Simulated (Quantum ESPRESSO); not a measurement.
# From contact to tunnelling: vacuum gaps between two Nb(110) faces, part 3 of 5

Wanted: T at the Fermi level along a series, and its decay constant, for vacuum gaps between two Nb(110) faces.

Quantum ESPRESSO 7.5; plane-wave DFT, PBE, PseudoDojo norm-conserving pseudopotentials.

So far. Step 2 (Self-consistent run, 3 Å): The run needed 16 iterations to bring the estimated error under 1e-07 Ry; the largest force on any atom, held or free, is 1.01 eV/Å. Step 3 (The open system, 3 Å): The run is unpolarised; a magnetic state was not tried, may lie lower and would change T.

**4. SCF with pw.x, 4 Å**

Input file j1.scf.in:

```
&control
  prefix = 'j1.scf'
  outdir = './out'
  pseudo_dir = './pseudo'
  calculation = 'scf'
  tprnfor = .true.
/
&system
  ibrav = 0
  nat = 16
  ntyp = 1
  ecutwfc = 74
  ecutrho = 296
  occupations = 'smearing'
  smearing = 'mv'
  degauss = 0.01
/
&electrons
  conv_thr = 1e-07
  mixing_beta = 0.25
  electron_maxstep = 120
  mixing_mode = 'local-TF'
/
ATOMIC_SPECIES
  Nb  92.9064  Nb.dojo-sr-pbe-0.4.1-standard.upf
CELL_PARAMETERS angstrom
  3.32000000000000 0.00000000000000 0.00000000000000
  1.66000000000000 2.34759451353934 0.00000000000000
  0.00000000000000 0.00000000000000 39.21391770309007
ATOMIC_POSITIONS crystal
  Nb  0.000000000000 0.000000000000 0.000000000000
  Nb  0.500000000000 0.000000000000 0.059866359983
  Nb  0.000000000000 0.000000000000 0.119732719965
  Nb  0.500000000000 0.000000000000 0.179599079948
  Nb  0.000000000000 0.000000000000 0.239465439930
  Nb  0.500000000000 0.000000000000 0.299331799913
  Nb  0.000000000000 0.000000000000 0.359198159895
  Nb  0.500000000000 0.000000000000 0.419064519878
  Nb  0.000000000000 0.000000000000 0.521069120140
  Nb  0.500000000000 0.000000000000 0.580935480122
  Nb  0.000000000000 0.000000000000 0.640801840105
  Nb  0.500000000000 0.000000000000 0.700668200087
  Nb  0.000000000000 0.000000000000 0.760534560070
  Nb  0.500000000000 0.000000000000 0.820400920052
  Nb  0.000000000000 0.000000000000 0.880267280035
  Nb  0.500000000000 0.000000000000 0.940133640017
K_POINTS automatic
  9 10 1 0 0 0
```

The run is started by

```sh
> OMP_NUM_THREADS=1 mpirun -n 8 pw.x -nk 4 -in j1.scf.in > j1.scf.out
```

What it wrote:

```text
[banner, memory and clock lines left out]
Program PWSCF v.7.5 starts
[...]
Message from routine setup:
[...]
number of electrons       =       208.00
     number of Kohn-Sham states=          125
     kinetic-energy cutoff     =      74.0000  Ry
     charge density cutoff     =     296.0000  Ry
[...]
number of k points=    46  Marzari-Vanderbilt smearing, width (Ry)=  0.0100
[...]
Dense  grid:   177341 G-vectors     FFT dimensions: (  36,  30, 405)
[...]
Starting wfcs are  160 randomized atomic wfcs
[...]
estimated scf accuracy    <      30.98649210 Ry
[...]
estimated scf accuracy    <       6.54280822 Ry
[...]
estimated scf accuracy    <       0.60174001 Ry
[...]
estimated scf accuracy    <       0.46233873 Ry
[...]
estimated scf accuracy    <       0.12898824 Ry
[...]
estimated scf accuracy    <       0.27528806 Ry
[...]
estimated scf accuracy    <       0.00748871 Ry
[...]
estimated scf accuracy    <       0.00599566 Ry
[...]
estimated scf accuracy    <       0.00541185 Ry
[...]
estimated scf accuracy    <       0.00010307 Ry
[...]
estimated scf accuracy    <       0.00000876 Ry
[...]
estimated scf accuracy    <       0.00000147 Ry
[...]
estimated scf accuracy    <       0.00000655 Ry
[...]
estimated scf accuracy    <       0.00000083 Ry
[...]
estimated scf accuracy    <       0.00000030 Ry
[...]
the Fermi energy is    16.8174 ev
!    total energy              =   -1993.02030134 Ry
     estimated scf accuracy    <       0.00000001 Ry
     smearing contrib. (-TS)   =       0.00235998 Ry
     internal energy E=F+TS    =   -1993.02266131 Ry
[...]
one-electron contribution =    -702.85603785 Ry
     hartree contribution      =     461.94138756 Ry
     xc contribution           =    -417.66585400 Ry
     ewald contribution        =   -1334.44215702 Ry
     convergence has been achieved in  16 iterations
[...]
Total force =     0.022848     Total SCF correction =     0.000493
[...]
```

It took 21 min on 8 MPI ranks of Arm Neoverse N1, shared host; peak memory 4 GiB; 2.7 h of CPU time.

Numbers from this step:

* free energy: -27116.4226 eV
* Fermi energy: 16.82 eV

**5. The open system, 4 Å**

Input file j1.cond.in:

```
&inputcond
  outdir = './out'
  prefixt = 'j1.scf'
  tran_file = 'j1.cond.dat'
  bdl = 1.4142135633
  bds = 11.8114209940
  ikind = 1
  ewind = 4.0
  epsproj = 1e-05
  nz1 = 7
  energy0 = 0.4
  denergy = -0.4
/
73
  0.00000000 0.00000000 0.00390625
  0.00000000 0.06250000 0.00781250
  0.00000000 0.12500000 0.00781250
  0.00000000 0.18750000 0.00781250
  0.00000000 0.25000000 0.00781250
  0.00000000 0.31250000 0.00781250
  0.00000000 0.37500000 0.00781250
  0.00000000 0.43750000 0.00781250
  0.00000000 0.50000000 0.00390625
  0.06250000 0.00000000 0.01562500
  0.06250000 0.12500000 0.01562500
  0.06250000 0.18750000 0.01562500
  0.06250000 0.25000000 0.01562500
  0.06250000 0.31250000 0.01562500
  0.06250000 0.37500000 0.01562500
  0.06250000 0.43750000 0.01562500
  0.06250000 0.50000000 0.01562500
  0.12500000 0.00000000 0.01562500
  0.12500000 0.06250000 0.00781250
  0.12500000 0.18750000 0.01562500
  0.12500000 0.25000000 0.01562500
  0.12500000 0.31250000 0.01562500
  0.12500000 0.37500000 0.01562500
  0.12500000 0.43750000 0.01562500
  0.12500000 0.50000000 0.01562500
  0.12500000 0.56250000 0.00781250
  0.18750000 0.00000000 0.01562500
  0.18750000 0.06250000 0.01562500
  0.18750000 0.25000000 0.01562500
  0.18750000 0.31250000 0.01562500
  0.18750000 0.37500000 0.01562500
  0.18750000 0.43750000 0.01562500
  0.18750000 0.50000000 0.01562500
  0.18750000 0.56250000 0.01562500
  0.25000000 0.00000000 0.01562500
  0.25000000 0.06250000 0.01562500
  0.25000000 0.12500000 0.00781250
  0.25000000 0.31250000 0.01562500
  0.25000000 0.37500000 0.01562500
  0.25000000 0.43750000 0.01562500
  0.25000000 0.50000000 0.01562500
  0.25000000 0.56250000 0.01562500
  0.25000000 0.62500000 0.00781250
  0.31250000 0.00000000 0.01562500
  0.31250000 0.06250000 0.01562500
  0.31250000 0.12500000 0.01562500
  0.31250000 0.37500000 0.01562500
  0.31250000 0.43750000 0.01562500
  0.31250000 0.50000000 0.01562500
  0.31250000 0.56250000 0.01562500
  0.31250000 0.62500000 0.01562500
  0.37500000 0.00000000 0.01562500
  0.37500000 0.06250000 0.01562500
  0.37500000 0.12500000 0.01562500
  0.37500000 0.18750000 0.00781250
  0.37500000 0.43750000 0.01562500
  0.37500000 0.50000000 0.01562500
  0.37500000 0.56250000 0.01562500
  0.37500000 0.62500000 0.01562500
  0.37500000 0.68750000 0.00781250
  0.43750000 0.00000000 0.01562500
  0.43750000 0.06250000 0.01562500
  0.43750000 0.12500000 0.01562500
  0.43750000 0.18750000 0.01562500
  0.43750000 0.50000000 0.01562500
  0.43750000 0.56250000 0.01562500
  0.43750000 0.62500000 0.01562500
  0.43750000 0.68750000 0.01562500
  0.50000000 0.00000000 0.00781250
  0.50000000 0.06250000 0.01562500
  0.50000000 0.12500000 0.01562500
  0.50000000 0.18750000 0.01562500
  0.50000000 0.25000000 0.00781250
3
```

The run is started by

```sh
> OMP_NUM_THREADS=1 mpirun -n 8 pwcond.x -in j1.cond.in > j1.cond.out
```

What it wrote:

```text
[banner, memory and clock lines left out]
Program PWCOND v.7.5 starts
[citation notice left out]

[...]
./out/j1.scf.save/

     IMPORTANT: XC functional enforced from input :
     Exchange-correlation= PBE
                           (   1   4   3   4   0   0   0)
     Any further DFT definition will be discarded
     Please, verify this is what you really want

     Reading collected, re-writing distributed wavefunctions

===== INPUT FILE containing all the regions =====

     GEOMETRY:

     lattice parameter (alat)  =       6.2739  a.u.
[...]
---  E-Ef =   -0.4000000  k =    0.5000000   0.2500000
---  ie =          3  ik =         73
 Nchannels of the left tip =            1
 Right moving states:
   k1(2pi/a)   k2(2pi/a)   E-Ef (eV)
   0.3822477   0.0000000  -0.4000000
 Left moving states:
   k1(2pi/a)   k2(2pi/a)   E-Ef (eV)
  -0.3822477   0.0000000  -0.4000000

 to transmit
 Band j to band i transmissions and reflections:
    j         i     |T_ij|^2    |R_ij|^2

    1 -->     1     0.61363     0.38637
   Total T_j, R_j =    0.61363  0.38637

E-Ef(ev), T(x2 spins) =   -0.4000000   1.2272657
   T_tot     0.40000      0.79828E+00
   T_tot     0.00000      0.10495E+01
   T_tot    -0.40000      0.76372E+00

[...]
```

The job ended after 25 min (8 MPI ranks; peak memory 0.94 GiB; 3.4 h of CPU time).

This step gave:

```
lead channels at the Fermi level, one spin : 1.988
transmission at the Fermi level, one spin  : 0.5248
conductance                                : 0.5248 G₀
```

Per spin; mean over the k mesh across the current. The transmission, zone mean by energy, zero at the Fermi level:

| energy (eV) | transmission, zone mean |
| --- | --- |
| -0.400 | 0.382 |
| 0.000 | 0.525 |
| 0.400 | 0.399 |

The run is unpolarised; a magnetic state was not tried, may lie lower and would change T.

T goes from 1.04 to 0.525, a factor of 2.0.

**6. Ground state, 5 Å**

Input file j2.scf.in:

```
&control
  prefix = 'j2.scf'
  outdir = './out'
  pseudo_dir = './pseudo'
  calculation = 'scf'
  tprnfor = .true.
/
&system
  ibrav = 0
  nat = 16
  ntyp = 1
  ecutwfc = 74
  ecutrho = 296
  occupations = 'smearing'
  smearing = 'mv'
  degauss = 0.01
/
&electrons
  conv_thr = 1e-07
  mixing_beta = 0.25
  electron_maxstep = 120
  mixing_mode = 'local-TF'
/
ATOMIC_SPECIES
  Nb  92.9064  Nb.dojo-sr-pbe-0.4.1-standard.upf
CELL_PARAMETERS angstrom
  3.32000000000000 0.00000000000000 0.00000000000000
  1.66000000000000 2.34759451353934 0.00000000000000
  0.00000000000000 0.00000000000000 40.21391770309007
ATOMIC_POSITIONS crystal
  Nb  0.000000000000 0.000000000000 0.000000000000
  Nb  0.500000000000 0.000000000000 0.058377662452
  Nb  0.000000000000 0.000000000000 0.116755324904
  Nb  0.500000000000 0.000000000000 0.175132987356
  Nb  0.000000000000 0.000000000000 0.233510649808
  Nb  0.500000000000 0.000000000000 0.291888312259
  Nb  0.000000000000 0.000000000000 0.350265974711
  Nb  0.500000000000 0.000000000000 0.408643637163
  Nb  0.000000000000 0.000000000000 0.532978700385
  Nb  0.500000000000 0.000000000000 0.591356362837
  Nb  0.000000000000 0.000000000000 0.649734025289
  Nb  0.500000000000 0.000000000000 0.708111687741
  Nb  0.000000000000 0.000000000000 0.766489350192
  Nb  0.500000000000 0.000000000000 0.824867012644
  Nb  0.000000000000 0.000000000000 0.883244675096
  Nb  0.500000000000 0.000000000000 0.941622337548
K_POINTS automatic
  9 10 1 0 0 0
```

The run is started by

```sh
> OMP_NUM_THREADS=1 mpirun -n 8 pw.x -nk 4 -in j2.scf.in > j2.scf.out
```

What it wrote:

```text
[banner, memory and clock lines left out]
Program PWSCF v.7.5 starts
[...]
Message from routine setup:
[...]
number of electrons       =       208.00
     number of Kohn-Sham states=          125
     kinetic-energy cutoff     =      74.0000  Ry
     charge density cutoff     =     296.0000  Ry
[...]
number of k points=    46  Marzari-Vanderbilt smearing, width (Ry)=  0.0100
[...]
Dense  grid:   181893 G-vectors     FFT dimensions: (  36,  30, 432)
[...]
Starting wfcs are  160 randomized atomic wfcs
[...]
estimated scf accuracy    <      36.10749231 Ry
[...]
estimated scf accuracy    <       9.85552293 Ry
[...]
estimated scf accuracy    <       0.48739229 Ry
[...]
estimated scf accuracy    <       0.20019815 Ry
[...]
estimated scf accuracy    <       0.02574022 Ry
[...]
estimated scf accuracy    <       0.00295634 Ry
[...]
estimated scf accuracy    <       0.00596571 Ry
[...]
estimated scf accuracy    <       0.00033636 Ry
[...]
estimated scf accuracy    <       0.00066655 Ry
[...]
estimated scf accuracy    <       0.00033975 Ry
[...]
estimated scf accuracy    <       0.00010122 Ry
[...]
estimated scf accuracy    <       0.00001198 Ry
[...]
estimated scf accuracy    <       0.00000052 Ry
[...]
estimated scf accuracy    <       0.00000013 Ry
[...]
the Fermi energy is    16.2997 ev
!    total energy              =   -1992.99022194 Ry
     estimated scf accuracy    <          9.8E-09 Ry
     smearing contrib. (-TS)   =       0.00271308 Ry
     internal energy E=F+TS    =   -1992.99293502 Ry
[...]
one-electron contribution =   -1364.41994316 Ry
     hartree contribution      =     788.79931507 Ry
     xc contribution           =    -417.65883017 Ry
     ewald contribution        =    -999.71347675 Ry
     convergence has been achieved in  15 iterations
[...]
Total force =     0.017197     Total SCF correction =     0.000508
[...]
```

Wall time 21 min (8 MPI ranks); peak memory 4.2 GiB.

Numbers from this step:

* free energy: -27116.0134 eV
* Fermi energy: 16.30 eV

**7. Transmission with pwcond.x, 5 Å**

j2.cond.in, as its differences from the input of step 5:

```diff
@@ -2,6 +2,6 @@
   outdir = './out'
-  prefixt = 'j1.scf'
-  tran_file = 'j1.cond.dat'
+  prefixt = 'j2.scf'
+  tran_file = 'j2.cond.dat'
   bdl = 1.4142135633
-  bds = 11.8114209940
+  bds = 12.1126258133
   ikind = 1
```

The run is started by

```sh
> OMP_NUM_THREADS=1 mpirun -n 8 pwcond.x -in j2.cond.in > j2.cond.out
```

What it wrote:

```text
[banner, memory and clock lines left out]
Program PWCOND v.7.5 starts
[citation notice left out]

[...]
./out/j2.scf.save/

     IMPORTANT: XC functional enforced from input :
     Exchange-correlation= PBE
                           (   1   4   3   4   0   0   0)
     Any further DFT definition will be discarded
     Please, verify this is what you really want

     Reading collected, re-writing distributed wavefunctions

===== INPUT FILE containing all the regions =====

     GEOMETRY:

     lattice parameter (alat)  =       6.2739  a.u.
[...]
---  E-Ef =   -0.4000000  k =    0.5000000   0.2500000
---  ie =          3  ik =         73
 Nchannels of the left tip =            1
 Right moving states:
   k1(2pi/a)   k2(2pi/a)   E-Ef (eV)
   0.3801414   0.0000000  -0.4000000
 Left moving states:
   k1(2pi/a)   k2(2pi/a)   E-Ef (eV)
  -0.3801414   0.0000000  -0.4000000

 to transmit
 Band j to band i transmissions and reflections:
    j         i     |T_ij|^2    |R_ij|^2

    1 -->     1     0.03264     0.96736
   Total T_j, R_j =    0.03264  0.96736

E-Ef(ev), T(x2 spins) =   -0.4000000   0.0652785
   T_tot     0.40000      0.34473E+00
   T_tot     0.00000      0.66988E+00
   T_tot    -0.40000      0.54057E+00

[...]
```

Run time: 28 min. Hardware: 8 MPI ranks; peak memory 0.96 GiB; 3.7 h of CPU time.

Read from the output:

| Quantity | Value |
| --- | --- |
| lead channels at the Fermi level, one spin | 1.973 |
| transmission at the Fermi level, one spin | 0.3349 |
| conductance | 0.3349 G₀ |

Per spin; mean over the k mesh across the current. Table of transmission, zone mean by energy, zero at the Fermi level:

| energy (eV) | transmission, zone mean |
| --- | --- |
| -0.400 | 0.270 |
| 0.000 | 0.335 |
| 0.400 | 0.172 |

At 0.000 eV; k in fractions of b1, b2. Transmission by k point, the first 40 of 73 rows:

| k1 | k2 | weight | t | channels |
| --- | --- | --- | --- | --- |
| 0 | 0 | 0.003906 | 0.9892 | 3 |
| 0 | 0.0625 | 0.007812 | 0.9705 | 3 |
| 0 | 0.125 | 0.007812 | 0.3723 | 3 |
| 0 | 0.1875 | 0.007812 | 0.916 | 3 |
| 0 | 0.25 | 0.007812 | 6.51e-5 | 1 |
| 0 | 0.3125 | 0.007812 | 0.1852 | 2 |
| 0 | 0.375 | 0.007812 | 0.06793 | 2 |
| 0 | 0.4375 | 0.007812 | 0.01739 | 2 |
| 0 | 0.5 | 0.003906 | 0.008654 | 2 |
| 0.0625 | 0 | 0.01562 | 0.9971 | 3 |
| 0.0625 | 0.125 | 0.01562 | 0.9533 | 3 |
| 0.0625 | 0.1875 | 0.01562 | 0.7974 | 3 |
| 0.0625 | 0.25 | 0.01562 | 5.65e-5 | 1 |
| 0.0625 | 0.3125 | 0.01562 | 0.7011 | 1 |
| 0.0625 | 0.375 | 0.01562 | 0.08675 | 2 |
| 0.0625 | 0.4375 | 0.01562 | 0.02788 | 2 |
| 0.0625 | 0.5 | 0.01562 | 0.009684 | 2 |
| 0.125 | 0 | 0.01562 | 0.9953 | 3 |
| 0.125 | 0.0625 | 0.007812 | 0.9938 | 3 |
| 0.125 | 0.1875 | 0.01562 | 0.7098 | 3 |
| 0.125 | 0.25 | 0.01562 | 0.9988 | 2 |
| 0.125 | 0.3125 | 0.01562 | 0.4214 | 2 |
| 0.125 | 0.375 | 0.01562 | 0.9545 | 1 |
| 0.125 | 0.4375 | 0.01562 | 0.01811 | 2 |
| 0.125 | 0.5 | 0.01562 | 0.01011 | 2 |
| 0.125 | 0.5625 | 0.007812 | 0.007858 | 2 |
| 0.1875 | 0 | 0.01562 | 0.9985 | 3 |
| 0.1875 | 0.0625 | 0.01562 | 0.9983 | 3 |
| 0.1875 | 0.25 | 0.01562 | 0 | 0 |
| 0.1875 | 0.3125 | 0.01562 | 0 | 0 |
| 0.1875 | 0.375 | 0.01562 | 0.2231 | 2 |
| 0.1875 | 0.4375 | 0.01562 | 0.3964 | 1 |
| 0.1875 | 0.5 | 0.01562 | 0.004293 | 2 |
| 0.1875 | 0.5625 | 0.01562 | 0.009891 | 2 |
| 0.25 | 0 | 0.01562 | 0 | 0 |
| 0.25 | 0.0625 | 0.01562 | 0.9784 | 3 |
| 0.25 | 0.125 | 0.007812 | 0.9732 | 3 |
| 0.25 | 0.3125 | 0.01562 | 0.001757 | 2 |
| 0.25 | 0.375 | 0.01562 | 0 | 0 |
| 0.25 | 0.4375 | 0.01562 | 0.3677 | 2 |

The run is unpolarised; a magnetic state was not tried, may lie lower and would change T.

T goes from 0.525 to 0.335, a factor of 1.6.

**8. Ground state, 5.5 Å**

Input file j3.scf.in:

```
&control
  prefix = 'j3.scf'
  outdir = './out'
  pseudo_dir = './pseudo'
  calculation = 'scf'
  tprnfor = .true.
/
&system
  ibrav = 0
  nat = 16
  ntyp = 1
  ecutwfc = 74
  ecutrho = 296
  occupations = 'smearing'
  smearing = 'mv'
  degauss = 0.01
/
&electrons
  conv_thr = 1e-07
  mixing_beta = 0.25
  electron_maxstep = 120
  mixing_mode = 'local-TF'
/
ATOMIC_SPECIES
  Nb  92.9064  Nb.dojo-sr-pbe-0.4.1-standard.upf
CELL_PARAMETERS angstrom
  3.32000000000000 0.00000000000000 0.00000000000000
  1.66000000000000 2.34759451353934 0.00000000000000
  0.00000000000000 0.00000000000000 40.71391770309007
ATOMIC_POSITIONS crystal
  Nb  0.000000000000 0.000000000000 0.000000000000
  Nb  0.500000000000 0.000000000000 0.057660737310
  Nb  0.000000000000 0.000000000000 0.115321474620
  Nb  0.500000000000 0.000000000000 0.172982211930
  Nb  0.000000000000 0.000000000000 0.230642949240
  Nb  0.500000000000 0.000000000000 0.288303686550
  Nb  0.000000000000 0.000000000000 0.345964423860
  Nb  0.500000000000 0.000000000000 0.403625161170
  Nb  0.000000000000 0.000000000000 0.538714101520
  Nb  0.500000000000 0.000000000000 0.596374838830
  Nb  0.000000000000 0.000000000000 0.654035576140
  Nb  0.500000000000 0.000000000000 0.711696313450
  Nb  0.000000000000 0.000000000000 0.769357050760
  Nb  0.500000000000 0.000000000000 0.827017788070
  Nb  0.000000000000 0.000000000000 0.884678525380
  Nb  0.500000000000 0.000000000000 0.942339262690
K_POINTS automatic
  9 10 1 0 0 0
```

The run is started by

```sh
> OMP_NUM_THREADS=1 mpirun -n 8 pw.x -nk 4 -in j3.scf.in > j3.scf.out
```

What it wrote:

```text
[banner, memory and clock lines left out]
Program PWSCF v.7.5 starts
[...]
Message from routine setup:
[...]
number of electrons       =       208.00
     number of Kohn-Sham states=          125
     kinetic-energy cutoff     =      74.0000  Ry
     charge density cutoff     =     296.0000  Ry
[...]
number of k points=    46  Marzari-Vanderbilt smearing, width (Ry)=  0.0100
[...]
Dense  grid:   184165 G-vectors     FFT dimensions: (  36,  30, 432)
[...]
Starting wfcs are  160 randomized atomic wfcs
[...]
estimated scf accuracy    <      36.41705622 Ry
[...]
estimated scf accuracy    <      11.30214035 Ry
[...]
estimated scf accuracy    <       0.71871612 Ry
[...]
estimated scf accuracy    <       0.84792287 Ry
[...]
estimated scf accuracy    <       0.02153442 Ry
[...]
estimated scf accuracy    <       0.03050976 Ry
[...]
estimated scf accuracy    <       0.00440304 Ry
[...]
estimated scf accuracy    <       0.01143793 Ry
[...]
estimated scf accuracy    <       0.00470800 Ry
[...]
estimated scf accuracy    <       0.00157869 Ry
[...]
estimated scf accuracy    <       0.00108274 Ry
[...]
estimated scf accuracy    <       0.00038138 Ry
[...]
estimated scf accuracy    <       0.00000316 Ry
[...]
estimated scf accuracy    <       0.00000140 Ry
[...]
estimated scf accuracy    <       0.00000025 Ry
[...]
the Fermi energy is    16.0451 ev
!    total energy              =   -1992.98456704 Ry
     estimated scf accuracy    <       0.00000006 Ry
     smearing contrib. (-TS)   =       0.00280186 Ry
     internal energy E=F+TS    =   -1992.98736890 Ry
[...]
one-electron contribution =   -1796.26721811 Ry
     hartree contribution      =    1002.79691525 Ry
     xc contribution           =    -417.65911855 Ry
     ewald contribution        =    -781.85794748 Ry
     convergence has been achieved in  16 iterations
[...]
Total force =     0.023069     Total SCF correction =     0.001689
[...]
```

Wall time 22 min (8 MPI ranks); peak memory 4.2 GiB.

This step gave:

```
free energy  : -27115.9364 eV
Fermi energy : 16.05 eV
```

(Part 3 of 5 ends here.)

[Logs are printed without paths, hosts, clocks, repeated set-up lines and the standing remarks that a program may print on its own settings, such as how far it seeks lower states.]

[Hosts, paths, dates, database ids (printed as entryN), source tags and the programs' standing remarks are cut or masked in the printed files.]

[Maps of the electrostatic potential energy from the unnamed code leave out the sawtooth potential of an applied field or a dipole correction, so their vacuum need not be flat; planar profiles and work functions include it.]
